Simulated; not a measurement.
# Hybrid functionals on random alloy of the tetragonal HfO2 with Si on Hf sites line, x = 0.0312 (96 atoms), part 2 of 4

What does exact exchange change in random alloy of the tetragonal HfO2 with Si on Hf sites line, x = 0.0312 (96 atoms)?

Kohn-Sham DFT, PBE, PAW (set soft_2), plane waves.

The cell: 31 Hf, 64 O and 1 Si. The host structure and its lattice constant were typed by rule, without a check against the phase diagram. Sampling is at Γ alone, for a cell whose shortest periodic width is 10 Å. Spin–orbit coupling is left out.

So far. Step 2 (Plane-wave single point): The r.m.s. force component of 0.52 eV/Å and the pressure of 2.2 GPa set the scale for the differences below.

## (3) Functional HSE06

HSE06 mixes in a quarter of exact exchange at short range, which counters self-interaction, at a higher cost.

This step: Kohn-Sham DFT, HSE06, PAW (set soft_2), plane waves.

The input, input.yaml:

```yaml
crystal:
  lattice:
    - [10.13202, 0.0, 0.0]
    - [0.0, 10.13202, 0.0]
    - [0.0, 0.0, 10.4373]
  atoms:
    [... the 96 atom lines of step 2 ...]
kpoints:
  mp_grid: { grid: [1, 1, 1] }
hamiltonian:
  xc: hse06
scf:
  occupations: { method: gaussian, width: 0.05 }
output:
  forces: true
  stress: true
  populations: true
  dos:
    method: { smearing: { sigma: 0.08 } }
    de: 0.1
    projected: { site_lists: { Hf: [Hf], O: [O], Si: [Si] } }
  eigenvalues: true
```

On the command line:

```sh
$ dft run input.yaml --threads 4 --pin off --max-ram 15872MiB --backend cpu --events-out ev --progress --plain --runs-dir out
```

Log:

```text
Warning: output.stress: scf.convergence.dr2_threshold = 1e-7 eV (the SCF's general default) is looser than the 1.6e-9 eV advised for a printed stress (1e-10 eV for each atom of the cell: 96, of which 16 are counted). What an SCF threshold leaves in a stress goes as its square root, and in the free energy as the threshold itself, and one threshold admits the most on a small cell: [...]
Warning: output.stress: scf.exx.energy_threshold = 1e-6 eV is looser than the 1.6e-7 eV advised for a stress under a hybrid functional (1e-8 eV for each atom of the cell: 96, of which 16 are counted). Every SCF of the exchange loop can meet its threshold on dr2 while the loop round them stops early: [...]
exact exchange: scf.exx.singularity resolves to wigner_seitz, which cuts the screened interaction at the faces of the exchange supercell's Wigner-Seitz cell, so that each pair interacts once, at the shortest of its separations (the periodic images that this leaves out come, [...]
[...]
Crystal: 96 atoms, lattice volume = 1071.471 Å³
Basis set: ecut = 420 eV, 20943 PW (Γ), exchange–correlation on 144×144×144 points (8 copies of the dense FFT grid, shifted against one another)
Bands: 717, of which v1, the nominal top of the filled ones, is band 597 counted from 1 (596 counted from 0)
Symmetry: 1 space group operations
[...]
k-points: 1
[...]
SCF iter   1: F=—  HF=-524474.452557 eV  |F-HF|=—  |Δ(HF+E_count)|=         —  Δρ=4.66e-3  dr2=3.62e-1  ethr=1.77e-3  ⟨swp⟩=7.0  Hψ=2847  notcnv=0
[...]
SCF iter   3: F=—  HF=-524474.401951 eV  |F-HF|=—  |Δ(HF+E_count)|=   7.05e-2  Δρ=1.73e-3  dr2=1.45e-2  ethr=9.67e-7  ⟨swp⟩=6.0  Hψ=3829  notcnv=0  defer=7
eigensolver tolerance schedule calibrated: the retry pair's looser diagonalisation under-reported the residual by θ = 0.20 (0.14/decade); ethr = c·dr2/N_el runs at the constant in force after the calibration composes with the one it found (an armed cap, an earlier calibration), c = 5.3e-2
SCF iter   4: F=—  HF=-524474.403916 eV  |F-HF|=—  |Δ(HF+E_count)|=   1.96e-3  Δρ=7.49e-4  dr2=4.16e-3  ethr=6.46e-7  ⟨swp⟩=6.0  Hψ=1628  notcnv=0  defer=6
SCF iter   5: F=-524474.403920 eV  HF=-524474.404148 eV  |F-HF|=2.27e-4  |Δ(HF+E_count)|=   2.32e-4  Δρ=2.25e-4  dr2=4.65e-4  ethr=1.86e-7  ⟨swp⟩=5.0  Hψ=1642  notcnv=0  defer=5
SCF 1 stopped early in 5 iterations: F = -524474.403920 eV  dr2 = 4.65e-4
[...]
Exchange kernel: α = 0.2500, screened, ω = 0.2079 Å⁻¹, Wigner–Seitz truncation, v(0) = 916.6487 eV·Å³, q-mesh 1×1×1, nearest image of the exchange supercell L = 10.13 Å, pair-density grid 50×50×54, without the augmentation charges, whose exchange is taken in its separable form (sized by the pseudopotential files, [...]
Frozen-core exchange: fock
SCF iter   1: F=—  HF=-524480.866810 eV  |F-HF|=—  |Δ(HF+E_count)|=         —  Δρ=1.12e-2  dr2=1.49e0  ethr=3.90e-7  ⟨swp⟩=7.0  Hψ=3794  notcnv=0
[...]
SCF iter   7: F=—  HF=-524479.670393 eV  |F-HF|=—  |Δ(HF+E_count)|=   7.67e-3  Δρ=2.43e-4  dr2=7.47e-4  ethr=1.07e-8  ⟨swp⟩=5.0  Hψ=2737  notcnv=0
SCF iter   8: F=-524479.670147 eV  HF=-524479.670158 eV  |F-HF|=1.14e-5  |Δ(HF+E_count)|=   2.35e-4  Δρ=3.10e-5  dr2=2.39e-5  ethr=1.07e-8  ⟨swp⟩=4.0  Hψ=1813  notcnv=0
SCF 2 stopped early in 8 iterations: F = -524479.670147 eV  dr2 = 2.39e-5
  Residual-converged pass: ⟨swp⟩=4.0  Hψ=2070  notcnv=0  max |occ|·‖R‖ = 5.7e-6 eV (tolerance 6.7e-6 eV)  dr2=2.37e-5  dr2_onsite=1.23e-6  max |Δocc| = 0.0e0
[...]
hybrid outer 1: dexx = +6.273e-1 eV, tail = 1.57e-2 eV
[...]
Frozen-core exchange: fock
SCF iter   1: F=—  HF=-524479.639368 eV  |F-HF|=—  |Δ(HF+E_count)|=         —  Δρ=1.30e-4  dr2=1.04e-4  ethr=6.59e-6  ⟨swp⟩=5.0  Hψ=1466  notcnv=0
[...]
SCF iter   5: F=-524479.639520 eV  HF=-524479.639520 eV  |F-HF|=3.49e-8  |Δ(HF+E_count)|=   1.31e-7  Δρ=5.01e-6  dr2=1.32e-7  ethr=4.01e-11  ⟨swp⟩=4.0  Hψ=1975  notcnv=0
SCF 3 stopped early in 5 iterations: F = -524479.639520 eV  dr2 = 1.32e-7
[...]
hybrid outer 2: dexx = +6.781e-5 eV, tail = 1.76e-6 eV, Δε = 9.45e-3 eV (about 2.46e-4 eV left of the loop's levels), ΔF = 8.93e-3 eV/Å (tail 1.83e-3)
[...]
Frozen-core exchange: fock
SCF iter   1: F=—  HF=-524479.639512 eV  |F-HF|=—  |Δ(HF+E_count)|=         —  Δρ=4.79e-6  dr2=1.92e-7  ethr=7.36e-10  ⟨swp⟩=20.0  Hψ=2077  notcnv=4
[...]
SCF iter   2: F=-524479.639512 eV  HF=-524479.639512 eV  |F-HF|=4.77e-9  |Δ(HF+E_count)|=   6.44e-8  Δρ=1.09e-6  dr2=1.20e-8  ethr=1.95e-11 (applied; sched 8.10e-12)  ⟨swp⟩=4.0  Hψ=1765  notcnv=0
SCF 4 converged in 2 iterations: F = -524479.639512 eV  dr2 = 1.20e-8
[...]
hybrid SCF converged: 3 outer / 15 inner (+5 warm-up), last move |dexx| = 4.22e-8 eV, tail = 2.94e-8 eV
Stability not checked: this state was not tested for a lower state beside it, because the functional holds exact exchange (a hybrid, or Hartree-Fock), whose exchange loop this test does not read (fock_operator; see scf.lower_state_search)
Free energy (F): -524479.639512 eV
Frozen-core exchange: fock
[...]
Internal energy: -524479.639512 eV  (E = F + TS)
E sigma→0 (E₀):  -524479.639512 eV
Fermi energy:    15.469248 eV
[...]
Σ components = -524479.639512   (vs F -524479.639512, Δ=0.00e0)
--- Forces (eV/Å), atoms counted from 1 ---
  atom   1  Hf    -0.77441809     0.08625164     0.09095147
  atom   2  Hf    -0.03399866    -0.30239507     0.70371920
  atom   3  O     -0.45757705     0.31926778    -0.03579159
  atom   4  O     -0.31395926    -0.56447769     0.72733065
[...]
atom  96  O     -0.20952807     0.32008499     0.26802946
  max |Σ_I F_I| component: 2.21e-5 eV/Å
--- Stress (GPa, compression-positive) ---
       -3.715592       0.171490       0.326736
        0.171490      -3.664417       0.064421
        0.326736       0.064421      -4.474553
  P = ⅓ Tr σ = -3.9515 GPa (-39.515 kbar)
--- Band table (eV) ---
[...]
--- Löwdin populations: 96 sites ---
  site symbol       q [e]
     0     Hf     24.4016
     1     Hf     24.4106
     2      O      6.7388
[...]
95      O      6.7259
  spilling = 0.002910 (of n_electrons = 1194.000000)
```

Run time: 12 min. Hardware: 4 threads of Arm Neoverse V2, shared host; peak memory 5.7 GiB; 47 min of CPU time.

The program notes that the exchange threshold is loose for the stress and the SCF threshold is loose for the stress.

Forces differ from the reference by 55 meV/Å r.m.s., 11 % of their size; the pressure by -6.2 GPa and the gap by +1.4 eV. It took 12 min and 20 cycles; the reference's time can't be set against it, since the two runs asked for unlike analyses.

Read from the output:

```
free energy                                      : -524479.6395 eV
free energy per atom                             : -5463.3296 eV/atom
SCF cycles                                       : 20
pressure                                         : -3.952 GPa
r.m.s. force component                           : 0.563 eV/Å
longest force                                    : 3.448 eV/Å
Fermi energy                                     : 15.47 eV
gap (highest filled to lowest empty level) : 3.837 eV
spilling of the projection                       : 0.00291
```

Length of the force by element and coordination:

| element | coordination | atoms | mean length of the force (eV/Å) | spread | least | most |
| --- | --- | --- | --- | --- | --- | --- |
| Hf | all | 31 | 0.835 | 0.289 | 0.291 | 1.42 |
| O | all | 64 | 0.744 | 0.701 | 0.0714 | 3.45 |
| O | 3 | 4 | 0.568 | 0.202 | 0.385 | 0.896 |
| O | 4 | 60 | 0.755 | 0.720 | 0.0714 | 3.45 |
| Si | all | 1 | 0.548 | 0 | 0.548 | 0.548 |

Löwdin charges by element and coordination (they lack the spilled electrons, 0.036 e an atom on average):

| element | coordination | atoms | mean charge (e) | spread | least | most |
| --- | --- | --- | --- | --- | --- | --- |
| Hf | all | 31 | 1.59 | 0.0075 | 1.58 | 1.61 |
| O | all | 64 | -0.740 | 0.0091 | -0.760 | -0.715 |
| O | 3 | 4 | -0.743 | 0.003 | -0.746 | -0.739 |
| O | 4 | 60 | -0.740 | 0.0094 | -0.760 | -0.715 |
| Si | all | 1 | 1.47 | 0 | 1.47 | 1.47 |

Density of states as counts of states in windows of 1 eV (from the Fermi level), total and the larger projections:

| from (eV) | to (eV) | total | O p | Hf d | Hf f |
| --- | --- | --- | --- | --- | --- |
| -18 | -16 | 0.0 | 0.0 | 0.0 | 0.0 |
| -16 | -15 | 50.4 | 0.1 | 0.0 | 50.2 |
| -15 | -14 | 383.6 | 0.8 | 0.2 | 381.7 |
| -14 | -10 | 0.0 | 0.0 | 0.0 | 0.0 |
| -10 | -9 | 2.0 | 1.1 | 0.2 | 0.0 |
| -9 | -8 | 1.6 | 1.0 | 0.4 | 0.0 |
| -8 | -7 | 16.9 | 11.9 | 3.1 | 0.0 |
| -7 | -6 | 73.6 | 54.0 | 16.9 | 0.1 |
| -6 | -5 | 64.4 | 49.5 | 9.9 | 0.2 |
| -5 | -4 | 86.0 | 73.1 | 8.5 | 0.2 |
| -4 | -3 | 57.6 | 50.6 | 4.7 | 0.2 |
| -3 | -2 | 74.9 | 68.9 | 4.3 | 0.2 |
| -2 | -1 | 7.0 | 6.7 | 0.1 | 0.0 |
| -1 | 1 | 0.0 | 0.0 | 0.0 | 0.0 |
| 1 | 2 | 1.9 | 0.7 | 0.3 | 0.0 |
| 2 | 3 | 0.1 | 0.0 | 0.0 | 0.0 |
| 3 | 4 | 0.0 | 0.0 | 0.0 | 0.0 |
| 4 | 5 | 28.1 | 1.7 | 24.7 | 0.0 |

The curve was stored every 0.100 eV, coarse against its broadening of 0.08 eV, so these counts are rough.

Between -26 and -18 eV lie 128 more states.

The stored curve holds about 946 of the 1194 electrons; the rest, give or take the few that broadening carries across the Fermi level, lie in deeper levels below its range.

The levels nearest the highest filled one (over half full), pooled over k-points and spins:

| level less the highest filled one (eV) | occupation |
| --- | --- |
| -0.133 | 2 |
| -0.112 | 2 |
| -0.0607 | 2 |
| -0.0502 | 2 |
| -0.0111 | 2 |
| 0 | 2 |
| 3.84 | 0 |
| 6.25 | 0 |
| 6.31 | 0 |
| 6.62 | 0 |
| 6.63 | 0 |
| 6.66 | 0 |

## (4) Functional r2SCAN (500 eV)

The meta-GGA r2SCAN uses the kinetic energy density as well as the density and its gradient. Besides, the cutoff goes from 420 to 500 eV.

This step: Kohn-Sham DFT, r2SCAN, PAW (set soft_2), plane waves.

input.yaml, as its differences from that of step 3:

```diff
@@ -10,3 +10,3 @@
 hamiltonian:
-  xc: hse06
+  xc: r2scan
 scf:
```

Log:

```text
[...]
Crystal: 96 atoms, lattice volume = 1071.471 Å³
Basis set: ecut = 500 eV, 27283 PW (Γ), exchange–correlation on 300×300×320 points (64 copies of the dense FFT grid, shifted against one another)
Bands: 717, of which v1, the nominal top of the filled ones, is band 597 counted from 1 (596 counted from 0)
Symmetry: 1 space group operations
[...]
k-points: 1
[...]
SCF iter   1: F=—  HF=-524936.020270 eV  |F-HF|=—  |Δ(HF+E_count)|=         —  Δρ=1.19e-2  dr2=1.59e0  dr2_τ=6.77e0  ethr=1.77e-3  ⟨swp⟩=5.0  Hψ=2185  notcnv=0  defer=60
[...]
SCF iter   9: F=—  HF=-524937.646336 eV  |F-HF|=—  |Δ(HF+E_count)|=   3.71e-8  Δρ=4.70e-6  dr2=1.82e-7  dr2_τ=3.74e-8  ethr=9.01e-11  ⟨swp⟩=2.0  Hψ=1201  notcnv=0  defer=113
SCF iter  10: F=-524937.646335 eV  HF=-524937.646335 eV  |F-HF|=2.07e-8  |Δ(HF+E_count)|=   6.16e-8  Δρ=1.62e-6  dr2=2.83e-8  dr2_τ=4.02e-9  ethr=8.38e-12  ⟨swp⟩=11.0  Hψ=3297  notcnv=0
SCF 1 converged in 10 iterations: F = -524937.646335 eV  dr2 = 2.83e-8
[...]
SCF converged after 10 iterations
Free energy (F): -524937.646335 eV
[...]
Internal energy: -524937.646335 eV  (E = F + TS)
E sigma→0 (E₀):  -524937.646335 eV
Fermi energy:    15.700410 eV
[...]
Σ components = -524937.646335   (vs F -524937.646335, Δ=0.00e0)
--- Forces (eV/Å), atoms counted from 1 ---
  atom   1  Hf    -0.73887002     0.09212614     0.08796960
  atom   2  Hf    -0.02823170    -0.30634295     0.70527908
  atom   3  O     -0.45433125     0.32018396     0.01617874
  atom   4  O     -0.31242469    -0.55761950     0.77257336
[...]
atom  96  O     -0.19445029     0.31286464     0.21491519
  max |Σ_I F_I| component: 4.29e-5 eV/Å
--- Stress (GPa, compression-positive) ---
       -3.558276       0.179789       0.332790
        0.179789      -3.511325       0.069555
        0.332790       0.069555      -3.966080
  P = ⅓ Tr σ = -3.6786 GPa (-36.786 kbar)
--- Band table (eV) ---
[...]
--- Löwdin populations: 96 sites ---
  site symbol       q [e]
     0     Hf     24.4536
     1     Hf     24.4619
     2      O      6.7167
[...]
95      O      6.7045
  spilling = 0.002699 (of n_electrons = 1194.000000)
```

Elapsed: 71 s, on 4 threads; peak memory 3.8 GiB; 4.6 min of CPU time.

Forces differ from the reference by 45 meV/Å r.m.s., 8.8 % of their size; the pressure by -5.9 GPa and the gap by +0.50 eV. It took 71 s and 10 cycles; the reference's time can't be set against it, since the two runs asked for unlike analyses.

## (5) Functional LDA

LDA has no gradient correction and tends to overbind.

This step: Kohn-Sham DFT, LDA, PAW (set soft_2), plane waves.

input.yaml, as its differences from that of step 4:

```diff
@@ -10,3 +10,3 @@
 hamiltonian:
-  xc: r2scan
+  xc: lda
 scf:
```

Log:

```text
[...]
Crystal: 96 atoms, lattice volume = 1071.471 Å³
Basis set: ecut = 420 eV, 20943 PW (Γ)
Bands: 717, of which v1, the nominal top of the filled ones, is band 597 counted from 1 (596 counted from 0)
Symmetry: 1 space group operations
[...]
k-points: 1
[...]
SCF iter   1: F=—  HF=-516099.874416 eV  |F-HF|=—  |Δ(HF+E_count)|=         —  Δρ=1.99e-2  dr2=4.05e0  ethr=1.77e-3  ⟨swp⟩=5.0  Hψ=2137  notcnv=0  defer=60
[...]
SCF iter   9: F=—  HF=-516098.847051 eV  |F-HF|=—  |Δ(HF+E_count)|=   1.51e-7  Δρ=8.16e-6  dr2=6.16e-7  ethr=1.19e-10  ⟨swp⟩=2.0  Hψ=1200  notcnv=0  defer=113
SCF iter  10: F=-516098.847051 eV  HF=-516098.847051 eV  |F-HF|=9.55e-9  |Δ(HF+E_count)|=   1.14e-7  Δρ=2.17e-6  dr2=4.45e-8  ethr=8.38e-12  ⟨swp⟩=10.0  Hψ=3714  notcnv=0
SCF 1 converged in 10 iterations: F = -516098.847051 eV  dr2 = 4.45e-8
[...]
SCF converged after 10 iterations
Free energy (F): -516098.847051 eV
[...]
Internal energy: -516098.847051 eV  (E = F + TS)
E sigma→0 (E₀):  -516098.847051 eV
Fermi energy:    15.374207 eV
[...]
Σ components = -516098.847051   (vs F -516098.847051, Δ=0.00e0)
--- Forces (eV/Å), atoms counted from 1 ---
  atom   1  Hf    -0.67244042     0.08259986     0.06651790
  atom   2  Hf    -0.04139499    -0.28004535     0.64087674
  atom   3  O     -0.42552862     0.29087766     0.07284677
  atom   4  O     -0.28139306    -0.50787748     0.76370486
[...]
atom  96  O     -0.18557766     0.29276886     0.14720742
  max |Σ_I F_I| component: 1.96e-5 eV/Å
--- Stress (GPa, compression-positive) ---
      -11.752386       0.158577       0.302516
        0.158577     -11.709766       0.061987
        0.302516       0.061987     -11.862342
  P = ⅓ Tr σ = -11.7748 GPa (-117.748 kbar)
--- Band table (eV) ---
[...]
--- Löwdin populations: 96 sites ---
  site symbol       q [e]
     0     Hf     24.6061
     1     Hf     24.6137
     2      O      6.6410
[...]
95      O      6.6294
  spilling = 0.002661 (of n_electrons = 1194.000000)
```

Wall time 40 s (4 threads); peak memory 2 GiB; 2.6 min of CPU time.

Forces differ from the reference by 67 meV/Å r.m.s., 13 % of their size; the pressure by -14 GPa and the gap by -0.086 eV.

## (6) Functional PBE0

PBE0 mixes in a quarter of exact exchange at all ranges.

This step: Kohn-Sham DFT, PBE0, PAW (set soft_2), plane waves.

input.yaml, as its differences from that of step 5:

```diff
@@ -10,3 +10,3 @@
 hamiltonian:
-  xc: lda
+  xc: pbe0
 scf:
```

Log:

```text
[...]
Crystal: 96 atoms, lattice volume = 1071.471 Å³
Basis set: ecut = 420 eV, 20943 PW (Γ), exchange–correlation on 144×144×144 points (8 copies of the dense FFT grid, shifted against one another)
Bands: 717, of which v1, the nominal top of the filled ones, is band 597 counted from 1 (596 counted from 0)
Symmetry: 1 space group operations
[...]
k-points: 1
[...]
SCF iter   1: F=—  HF=-524474.421333 eV  |F-HF|=—  |Δ(HF+E_count)|=         —  Δρ=4.66e-3  dr2=3.61e-1  ethr=1.77e-3  ⟨swp⟩=7.0  Hψ=2845  notcnv=0
[...]
SCF iter   5: F=-524474.373376 eV  HF=-524474.373598 eV  |F-HF|=2.22e-4  |Δ(HF+E_count)|=   2.24e-4  Δρ=2.23e-4  dr2=4.59e-4  ethr=1.88e-7  ⟨swp⟩=5.0  Hψ=1640  notcnv=0  defer=5
SCF 1 stopped early in 5 iterations: F = -524474.373376 eV  dr2 = 4.59e-4
[...]
Frozen-core exchange: fock
SCF iter   1: F=—  HF=-524415.274306 eV  |F-HF|=—  |Δ(HF+E_count)|=         —  Δρ=1.10e-2  dr2=1.51e0  ethr=3.85e-7  ⟨swp⟩=7.0  Hψ=3803  notcnv=0
[...]
SCF iter   7: F=—  HF=-524414.298103 eV  |F-HF|=—  |Δ(HF+E_count)|=   1.37e-2  Δρ=3.27e-4  dr2=1.41e-3  ethr=1.37e-8  ⟨swp⟩=6.0  Hψ=2762  notcnv=0
SCF iter   8: F=-524414.297616 eV  HF=-524414.297631 eV  |F-HF|=1.53e-5  |Δ(HF+E_count)|=   4.72e-4  Δρ=3.13e-5  dr2=5.16e-5  ethr=1.37e-8  ⟨swp⟩=5.0  Hψ=2074  notcnv=0
SCF 2 stopped early in 8 iterations: F = -524414.297616 eV  dr2 = 5.16e-5
[...]
hybrid outer 1: dexx = +8.083e-1 eV, tail = 1.75e-2 eV
Frozen-core exchange: fock
SCF iter   1: F=—  HF=-524414.267634 eV  |F-HF|=—  |Δ(HF+E_count)|=         —  Δρ=1.19e-4  dr2=7.35e-5  ethr=7.31e-6  ⟨swp⟩=5.0  Hψ=1468  notcnv=0
[...]
SCF iter   7: F=—  HF=-524414.267816 eV  |F-HF|=—  |Δ(HF+E_count)|=    0.00e0  Δρ=2.75e-7  dr2=2.11e-8  ethr=1.46e-11 (applied; sched 1.00e-12)  ⟨swp⟩=2.0  Hψ=1314  notcnv=0
SCF iter   8: F=-524414.267817 eV  HF=-524414.267817 eV  |F-HF|=8.15e-9  |Δ(HF+E_count)|=   2.20e-7  Δρ=9.53e-7  dr2=9.51e-9  ethr=1.08e-11 (applied; sched 1.00e-12)  ⟨swp⟩=4.0  Hψ=1567  notcnv=0
SCF 3 converged in 8 iterations: F = -524414.267817 eV  dr2 = 9.51e-9
[...]
Frozen-core exchange: fock
SCF iter   1: F=—  HF=-524414.267813 eV  |F-HF|=—  |Δ(HF+E_count)|=         —  Δρ=4.32e-6  dr2=1.73e-7  ethr=6.93e-10  ⟨swp⟩=20.0  Hψ=2160  notcnv=8
[...]
SCF iter   3: F=-524414.267812 eV  HF=-524414.267812 eV  |F-HF|=3.03e-9  |Δ(HF+E_count)|=   5.44e-8  Δρ=6.15e-7  dr2=3.43e-9  ethr=8.83e-12 (applied; sched 1.00e-12)  ⟨swp⟩=3.0  Hψ=1391  notcnv=0
SCF 4 converged in 3 iterations: F = -524414.267812 eV  dr2 = 3.43e-9
[...]
Free energy (F): -524414.267812 eV
Frozen-core exchange: fock
[...]
Internal energy: -524414.267812 eV  (E = F + TS)
E sigma→0 (E₀):  -524414.267812 eV
Fermi energy:    15.461592 eV
[...]
Σ components = -524414.267812   (vs F -524414.267812, Δ=0.00e0)
--- Forces (eV/Å), atoms counted from 1 ---
  atom   1  Hf    -0.77769953     0.08677155     0.09296193
  atom   2  Hf    -0.03244822    -0.30444646     0.70862723
  atom   3  O     -0.45923330     0.32084774    -0.04018275
  atom   4  O     -0.31572843    -0.56688749     0.72562549
[...]
atom  96  O     -0.20968982     0.32090848     0.27239491
  max |Σ_I F_I| component: 9.99e-5 eV/Å
--- Stress (GPa, compression-positive) ---
       -3.629050       0.173148       0.329211
        0.173148      -3.577653       0.065296
        0.329211       0.065296      -4.418908
  P = ⅓ Tr σ = -3.8752 GPa (-38.752 kbar)
--- Band table (eV) ---
[...]
--- Löwdin populations: 96 sites ---
  site symbol       q [e]
     0     Hf     24.3982
     1     Hf     24.4073
     2      O      6.7404
[...]
95      O      6.7275
  spilling = 0.002915 (of n_electrons = 1194.000000)
```

Wall time 13 min (4 threads); peak memory 5.7 GiB.

Forces differ from the reference by 56 meV/Å r.m.s., 11 % of their size; the pressure by -6.1 GPa and the gap by +2.2 eV. It took 13 min and 24 cycles; the reference's time can't be set against it, since the two runs asked for unlike analyses.

(Part 2 of 4 ends here.)

[Logs are printed without paths, hosts, clocks, repeated set-up lines and the standing remarks that a program may print on its own settings, such as how far it seeks lower states.]

[Hosts, paths, dates, database ids (printed as entryN), source tags and the programs' standing remarks are cut or masked in the printed files.]
